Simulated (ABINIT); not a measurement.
# GaI3 (Pm-3m): zone-centre phonons

Aim: the zone-centre modes of GaI3 (Pm-3m).

Program: ABINIT 10.8.3. Level of theory: DFT LDA, scalar-relativistic, plane waves, HGH norm-conserving pseudopotentials. Results are calculated unless marked as measured.

The structure was built from a prototype and need not be the compound's stable phase.

**1. The structure**

The structure is cubic, space group Pm-3m (No. 221). Conventional cell: a = 5.471 Å, b = 5.471 Å, c = 5.471 Å, α = 90.00°, β = 90.00°, γ = 90.00°. Nearest to Ga lie 6 I at 2.74 Å. Nearest to I lie 2 Ga at 2.74 Å. Farther neighbours and most contacts between anions are not listed.

**2. A first look**

A first run with smearing and empty bands tells whether the crystal has a gap, which decides between fixed occupations and smearing later on.

File probe.abi:

```
# ground state
tolvrs 1.0d-08
prtden 1
prtwf 1

# basis, mesh and filling
ecut 20.0
ixc 7
ngkpt 4 4 4
nshiftk 1
shiftk 0.0 0.0 0.0
istwfk *1
occopt 7
tsmear 0.005
nband 19
nstep 100
diemac 9.0
prtebands 0
prtgsr 0

# cell and atoms
acell 3*1.0 Angstrom
rprim 
    5.4708 0.0 0.0
    0.0 5.4708 0.0
    0.0 0.0 5.4708
ntypat 2
znucl 31 53
natom 4
typat 1 2 2 2
xred 
    0.0 0.0 0.0
    0.5 0.0 0.0
    0.0 0.5 0.0
    0.0 0.0 0.5
pp_dirpath "./pseudo"
pseudos "Ga.hgh, I.hgh"
```

On the command line:

```
> OMP_NUM_THREADS=1 mpirun -n 4 abinit probe.abi > probe.log
```

Numbers of over 12 decimals in the logs are rounded to 6 here.

probe.abo, the main output file:

```text
[banners, grids, parts of the stress and lines that vanish by symmetry left out]
- input  file    -> probe.abi
- output file    -> probe.abo
- root for input  files -> probei
[...]
Symmetries : space group Pm -3 m (#221); Bravais cP (primitive cubic)
[...]
mpw =        4748          nfft =       91125          nkpt =          10
[...]
== DATASET  1 ==================================================================
[...]
cutoff_energies: {ecut:  20.0, pawecutdg:  -1.0, }
[...]
Exchange-correlation functional for the present dataset will be:
  LDA: Perdew-Wang 92 LSD fit to Ceperley-Alder data - ixc=7
[...]
ETOT  1  -36.868542526071    -3.687E+01 5.051E-02 1.065E+02
 ETOT  2  -36.904541657840    -3.600E-02 4.444E-03 1.744E+01
 ETOT  3  -36.907446238466    -2.905E-03 7.293E-04 1.715E+00
 ETOT  4  -36.907722841263    -2.766E-04 4.164E-04 5.611E-01
 ETOT  5  -36.907762676882    -3.984E-05 1.298E-04 2.044E-03
 ETOT  6  -36.907762919549    -2.427E-07 1.754E-04 4.577E-05
 ETOT  7  -36.907762925228    -5.679E-09 8.635E-05 2.158E-06
 ETOT  8  -36.907762925473    -2.447E-10 1.128E-04 1.660E-08
 ETOT  9  -36.907762925474    -1.407E-12 5.277E-05 1.103E-10
 At SCF step    9       vres2   =  1.10E-10 < tolvrs=  1.00E-08 =>converged.
[...]
sigma(1 1)= -1.31792097E-05  sigma(3 2)=  0.00000000E+00
  sigma(2 2)= -1.31792097E-05  sigma(3 1)=  0.00000000E+00
  sigma(3 3)= -1.31792097E-05  sigma(2 1)=  0.00000000E+00
[...]
convergence: {deltae: -1.407E-12, res2:  1.103E-10, residm:  5.277E-05, diffor: null, }
etotal    :  -3.69077629E+01
[...]
sigma(1 1)= -1.31792097E-05  sigma(3 2)=  0.00000000E+00
  sigma(2 2)= -1.31792097E-05  sigma(3 1)=  0.00000000E+00
  sigma(3 3)= -1.31792097E-05  sigma(2 1)=  0.00000000E+00
[...]
- sigma(1 1)= -3.87745735E-01  sigma(3 2)=  0.00000000E+00
- sigma(2 2)= -3.87745735E-01  sigma(3 1)=  0.00000000E+00
- sigma(3 3)= -3.87745735E-01  sigma(2 1)=  0.00000000E+00
[...]
fcart     -0.0000000000E+00 -0.0000000000E+00 -0.0000000000E+00
           strten     -1.3179209662E-05 -1.3179209662E-05 -1.3179209662E-05
================================================================================

[key lines of the parts left out:]
pressure_GPa:   3.8775E-01
```

The job ended after 15 s (4 MPI ranks of Arm Neoverse N1, shared host; 61 s of CPU time).

Numbers from this step:

```yaml
volume_per_atom: 40.93 Å³
pressure: 0.3877 GPa
gap_on_the_k_mesh: 0 eV
```

No gap opens on this mesh, so smearing is kept; the printed pressure holds the stress of the finite basis too.

**3. Rough relaxation**

The typed start is rough, so a first relaxation with smearing and loose thresholds takes it towards rest cheaply.

File prerelax.abi:

```
# relaxation
ionmov 2
optcell 2
dilatmx 1.15
chkdilatmx 0
ntime 40
tolmxf 3.0d-04
tolvrs 1.0d-10
prtwf 0
prtden 0
chksymtnons 0

# basis, mesh and filling
ecut 21.0
ecutsm 3.0
ixc 7
ngkpt 4 4 4
nshiftk 1
shiftk 0.0 0.0 0.0
istwfk *1
occopt 7
tsmear 0.005
nband 19
nstep 100
diemac 1000000.0
prtebands 0
prtgsr 0

# cell and atoms
acell 3*1.0 Angstrom
rprim 
    5.4708 0.0 0.0
    0.0 5.4708 0.0
    0.0 0.0 5.4708
ntypat 2
znucl 31 53
natom 4
typat 1 2 2 2
xred 
    0.0 0.0 0.0
    0.5 0.0 0.0
    0.0 0.5 0.0
    0.0 0.0 0.5
pp_dirpath "./pseudo"
pseudos "Ga.hgh, I.hgh"
```

On the command line:

```
> OMP_NUM_THREADS=1 mpirun -n 4 abinit prerelax.abi > prerelax.log
```

prerelax.abo, the main output file:

```text
[banners, grids, parts of the stress and lines that vanish by symmetry left out]
- input  file    -> prerelax.abi
- output file    -> prerelax.abo
- root for input  files -> prerelaxi
[...]
Symmetries : space group Pm -3 m (#221); Bravais cP (primitive cubic)
[...]
mpw =        7809          nfft =      125000          nkpt =          10
[...]
== DATASET  1 ==================================================================
[...]
cutoff_energies: {ecut:  21.0, pawecutdg:  -1.0, }
[...]
Exchange-correlation functional for the present dataset will be:
  LDA: Perdew-Wang 92 LSD fit to Ceperley-Alder data - ixc=7
[...]
ETOT  1  -36.862186994877    -3.686E+01 5.376E-02 1.477E+02
 ETOT  2  -36.906807532329    -4.462E-02 4.772E-03 8.256E+00
 ETOT  3  -36.907466339597    -6.588E-04 9.010E-04 1.816E+00
 ETOT  4  -36.907525645145    -5.931E-05 3.346E-04 9.717E-01
[...]
ETOT 10  -36.907787028561    -2.146E-12 1.305E-06 7.937E-13
 At SCF step   10       vres2   =  7.94E-13 < tolvrs=  1.00E-10 =>converged.
[...]
sigma(1 1)= -5.53632418E-07  sigma(3 2)=  0.00000000E+00
  sigma(2 2)= -5.53632418E-07  sigma(3 1)=  0.00000000E+00
  sigma(3 3)= -5.53632418E-07  sigma(2 1)=  0.00000000E+00
[...]
convergence: {deltae: -2.146E-12, res2:  7.937E-13, residm:  1.305E-06, diffor: null, }
etotal    :  -3.69077870E+01
[...]
At Broyd/MD step   3, gradients are converged :
[...]
sigma(1 1)= -5.53632418E-07  sigma(3 2)=  0.00000000E+00
  sigma(2 2)= -5.53632418E-07  sigma(3 1)=  0.00000000E+00
  sigma(3 3)= -5.53632418E-07  sigma(2 1)=  0.00000000E+00
[...]
- sigma(1 1)= -1.62884281E-02  sigma(3 2)=  0.00000000E+00
- sigma(2 2)= -1.62884281E-02  sigma(3 1)=  0.00000000E+00
- sigma(3 3)= -1.62884281E-02  sigma(2 1)=  0.00000000E+00
[...]
fcart     -0.0000000000E+00 -0.0000000000E+00 -0.0000000000E+00
           strten     -5.5363241752E-07 -5.5363241753E-07 -5.5363241753E-07
================================================================================

[key lines of the parts left out:]
pressure_GPa:   1.6288E-02
Total energy (etotal) [Ha]= -3.69077870285609E+01
```

The job ended after 63 s (4 MPI ranks).

Relaxation path:

| step | energy less that of the first step (eV) | largest force (eV/Å) | volume (Å³) |
| --- | --- | --- | --- |
| 1 | 0.0000 | 0.0000 | 163.74 |
| 2 | -0.0010 | 0.0000 | 164.02 |
| 3 | -0.0060 | 0.0000 | 167.10 |

| conventional cell, symmetrised | before | after | change |
| --- | --- | --- | --- |
| a (Å) | 5.471 | 5.508 | +0.7 % |
| b (Å) | 5.471 | 5.508 | +0.7 % |
| c (Å) | 5.471 | 5.508 | +0.7 % |
| volume (Å³/atom) | 40.93 | 41.77 | +2.0 % |

Final coordinates:

```xyz
4
Lattice="5.5079 0.0000 0.0000 0.0000 5.5079 0.0000 0.0000 0.0000 5.5079" Properties=species:S:1:pos:R:3 pbc="T T T"
Ga    0.0000    0.0000    0.0000
I     2.7540    0.0000    0.0000
I     0.0000    2.7540    0.0000
I     0.0000    0.0000    2.7540
```

This step gave:

```
volume per atom : 41.77 Å³
pressure        : 0.01629 GPa
```

The volume changes by +2.0 % in this run and stands +2.0 % from the first cell.

**4. Relaxation**

The harmonic expansion needs vanishing forces, and a free crystal bears no stress, so cell and atoms are brought to rest. Stress is more sensitive to the basis than forces are: the last 3 Ha under the cutoff are smoothed with ecutsm, and the cutoff is raised above that of the later runs.

File relax.abi:

```
# relaxation
ionmov 2
optcell 2
dilatmx 1.08
ntime 40
tolmxf 1.0d-05
tolvrs 1.0d-14
prtwf 0
prtden 0
chksymtnons 0

# basis, mesh and filling
ecut 26.0
ecutsm 3.0
ixc 7
ngkpt 6 6 6
nshiftk 1
shiftk 0.0 0.0 0.0
istwfk *1
occopt 7
tsmear 0.01
nband 19
nstep 100
diemac 1000000.0
prtebands 0
prtgsr 0

# cell and atoms
acell 3*1.0 Angstrom
rprim 
    5.507927888 0.0 0.0
    0.0 5.507927888 0.0
    0.0 0.0 5.507927888
ntypat 2
znucl 31 53
natom 4
typat 1 2 2 2
xred 
    0.0 0.0 0.0
    0.5 0.0 0.0
    0.0 0.5 0.0
    0.0 0.0 0.5
pp_dirpath "./pseudo"
pseudos "Ga.hgh, I.hgh"
```

On the command line:

```
> OMP_NUM_THREADS=1 mpirun -n 4 abinit relax.abi > relax.log
```

relax.abo, the main output file:

```text
[banners, grids, parts of the stress and lines that vanish by symmetry left out]
- input  file    -> relax.abi
- output file    -> relax.abo
- root for input  files -> relaxi
[...]
Symmetries : space group Pm -3 m (#221); Bravais cP (primitive cubic)
[...]
mpw =        9045          nfft =      157464          nkpt =          20
[...]
== DATASET  1 ==================================================================
[...]
cutoff_energies: {ecut:  26.0, pawecutdg:  -1.0, }
[...]
Exchange-correlation functional for the present dataset will be:
  LDA: Perdew-Wang 92 LSD fit to Ceperley-Alder data - ixc=7
[...]
ETOT  1  -36.871470903425    -3.687E+01 5.837E-02 1.831E+02
 ETOT  2  -36.911043711298    -3.957E-02 5.793E-03 5.454E+00
 ETOT  3  -36.911230087750    -1.864E-04 2.041E-03 2.021E+00
 ETOT  4  -36.911250049237    -1.996E-05 1.330E-03 8.689E-01
 ETOT  5  -36.911273238987    -2.319E-05 7.176E-04 4.914E-03
[...]
At SCF step   12       vres2   =  9.62E-15 < tolvrs=  1.00E-14 =>converged.
[...]
sigma(1 1)= -2.35512746E-06  sigma(3 2)=  0.00000000E+00
  sigma(2 2)= -2.35512746E-06  sigma(3 1)=  0.00000000E+00
  sigma(3 3)= -2.35512746E-06  sigma(2 1)=  0.00000000E+00
[...]
convergence: {deltae: -9.592E-13, res2:  9.615E-15, residm:  5.132E-05, diffor: null, }
etotal    :  -3.69112740E+01
[...]
ETOT  1  -36.911274400992    -3.691E+01 3.022E-05 2.239E-03
[...]
At SCF step    9       vres2   =  3.39E-15 < tolvrs=  1.00E-14 =>converged.
[...]
sigma(1 1)= -2.16818516E-06  sigma(3 2)=  0.00000000E+00
  sigma(2 2)= -2.16818516E-06  sigma(3 1)=  0.00000000E+00
  sigma(3 3)= -2.16818516E-06  sigma(2 1)=  0.00000000E+00
[...]
convergence: {deltae:  3.340E-13, res2:  3.387E-15, residm:  2.007E-05, diffor: null, }
etotal    :  -3.69112745E+01
[...]
ETOT  1  -36.911261435198    -3.691E+01 2.071E-05 3.027E-01
[...]
ETOT  9  -36.911277542332     2.039E-12 3.047E-06 4.702E-13
 ETOT 10  -36.911277542334    -1.116E-12 4.433E-06 7.564E-15
 At SCF step   10       vres2   =  7.56E-15 < tolvrs=  1.00E-14 =>converged.
[...]
sigma(1 1)= -9.80189045E-09  sigma(3 2)=  0.00000000E+00
  sigma(2 2)= -9.80189045E-09  sigma(3 1)=  0.00000000E+00
  sigma(3 3)= -9.80189045E-09  sigma(2 1)=  0.00000000E+00
[...]
convergence: {deltae: -1.116E-12, res2:  7.564E-15, residm:  4.433E-06, diffor: null, }
etotal    :  -3.69112775E+01
[...]
At Broyd/MD step   3, gradients are converged :
[...]
sigma(1 1)= -9.80189045E-09  sigma(3 2)=  0.00000000E+00
  sigma(2 2)= -9.80189045E-09  sigma(3 1)=  0.00000000E+00
  sigma(3 3)= -9.80189045E-09  sigma(2 1)=  0.00000000E+00
[...]
- sigma(1 1)= -2.88381573E-04  sigma(3 2)=  0.00000000E+00
- sigma(2 2)= -2.88381573E-04  sigma(3 1)=  0.00000000E+00
- sigma(3 3)= -2.88381573E-04  sigma(2 1)=  0.00000000E+00
[...]
fcart     -0.0000000000E+00 -0.0000000000E+00 -0.0000000000E+00
           strten     -9.8018904529E-09 -9.8018904538E-09 -9.8018904486E-09
================================================================================

[key lines of the parts left out:]
pressure_GPa:   2.8838E-04
Total energy (etotal) [Ha]= -3.69112775423335E+01
```

The job ended after 2.3 min (4 MPI ranks).

Little changed from the start: no atom moved by 0.005 Å and no cell edge by 0.1 %.

Read from the output:

```
volume per atom : 41.89 Å³
pressure        : 2.88e-4 GPa
```

The volume changes by +0.3 % in this run and stands +2.3 % from the first cell.

**5. Ground state**

First-order wavefunctions inherit every error of the ground state, hence the very tight tolvrs. Smearing stays on, as the first look found no gap above 0.3 eV.

File gs.abi:

```
# ground state
tolvrs 1.0d-16
prtden 1
prtwf 1

# basis, mesh and filling
ecut 20.0
ixc 7
ngkpt 6 6 6
nshiftk 1
shiftk 0.0 0.0 0.0
istwfk *1
occopt 7
tsmear 0.01
nband 19
nstep 100
diemac 1000000.0
prtebands 0
prtgsr 0

# cell and atoms
acell 3*1.0 Angstrom
rprim 
    5.512842623 0.0 0.0
    0.0 5.512842623 0.0
    0.0 0.0 5.512842623
ntypat 2
znucl 31 53
natom 4
typat 1 2 2 2
xred 
    0.0 0.0 0.0
    0.5 0.0 0.0
    0.0 0.5 0.0
    0.0 0.0 0.5
pp_dirpath "./pseudo"
pseudos "Ga.hgh, I.hgh"
```

On the command line:

```
> OMP_NUM_THREADS=1 mpirun -n 4 abinit gs.abi > gs.log
```

gs.abo, the main output file:

```text
[banners, grids, parts of the stress and lines that vanish by symmetry left out]
- input  file    -> gs.abi
- output file    -> gs.abo
- root for input  files -> gsi
[...]
Symmetries : space group Pm -3 m (#221); Bravais cP (primitive cubic)
[...]
mpw =        4853          nfft =       91125          nkpt =          20
[...]
== DATASET  1 ==================================================================
[...]
cutoff_energies: {ecut:  20.0, pawecutdg:  -1.0, }
[...]
Exchange-correlation functional for the present dataset will be:
  LDA: Perdew-Wang 92 LSD fit to Ceperley-Alder data - ixc=7
[...]
ETOT  1  -36.870904132748    -3.687E+01 5.767E-02 1.074E+02
 ETOT  2  -36.909698222496    -3.879E-02 1.462E-02 3.240E+00
 ETOT  3  -36.909888384173    -1.902E-04 2.813E-03 1.191E+00
 ETOT  4  -36.909908689681    -2.031E-05 1.357E-03 5.115E-01
 ETOT  5  -36.909932305416    -2.362E-05 1.202E-03 2.917E-03
[...]
ETOT 13  -36.909933026325    -5.969E-13 1.597E-05 2.732E-16
 ETOT 14  -36.909933026326    -6.466E-13 3.048E-05 1.048E-19
 At SCF step   14       vres2   =  1.05E-19 < tolvrs=  1.00E-16 =>converged.
[...]
sigma(1 1)=  5.88663779E-06  sigma(3 2)=  0.00000000E+00
  sigma(2 2)=  5.88663779E-06  sigma(3 1)=  0.00000000E+00
  sigma(3 3)=  5.88663779E-06  sigma(2 1)=  0.00000000E+00
[...]
convergence: {deltae: -6.466E-13, res2:  1.048E-19, residm:  3.048E-05, diffor: null, }
etotal    :  -3.69099330E+01
[...]
sigma(1 1)=  5.88663779E-06  sigma(3 2)=  0.00000000E+00
  sigma(2 2)=  5.88663779E-06  sigma(3 1)=  0.00000000E+00
  sigma(3 3)=  5.88663779E-06  sigma(2 1)=  0.00000000E+00
[...]
- sigma(1 1)=  1.73190863E-01  sigma(3 2)=  0.00000000E+00
- sigma(2 2)=  1.73190863E-01  sigma(3 1)=  0.00000000E+00
- sigma(3 3)=  1.73190863E-01  sigma(2 1)=  0.00000000E+00
[...]
fcart     -0.0000000000E+00 -0.0000000000E+00 -0.0000000000E+00
           strten      5.8866377861E-06  5.8866377861E-06  5.8866377861E-06
================================================================================

[key lines of the parts left out:]
pressure_GPa:  -1.7319E-01
```

Wall time 36 s (4 MPI ranks).

Numbers from this step:

- pressure: -0.1732 GPa

The cell stands at -0.17 GPa: the relaxation ran with a smoothed and higher cutoff, and the difference is a stress of the finite basis.

(Continued in part 2 of 3.)

[Host names and launcher messages were left out of these logs when they were recorded.]

[Logs are printed without paths, hosts, clocks, repeated set-up lines and the standing remarks that a program may print on its own settings, such as how far it seeks lower states.]

[Hosts, paths, dates, database ids (printed as entryN), source tags and the programs' standing remarks are cut or masked in the printed files.]
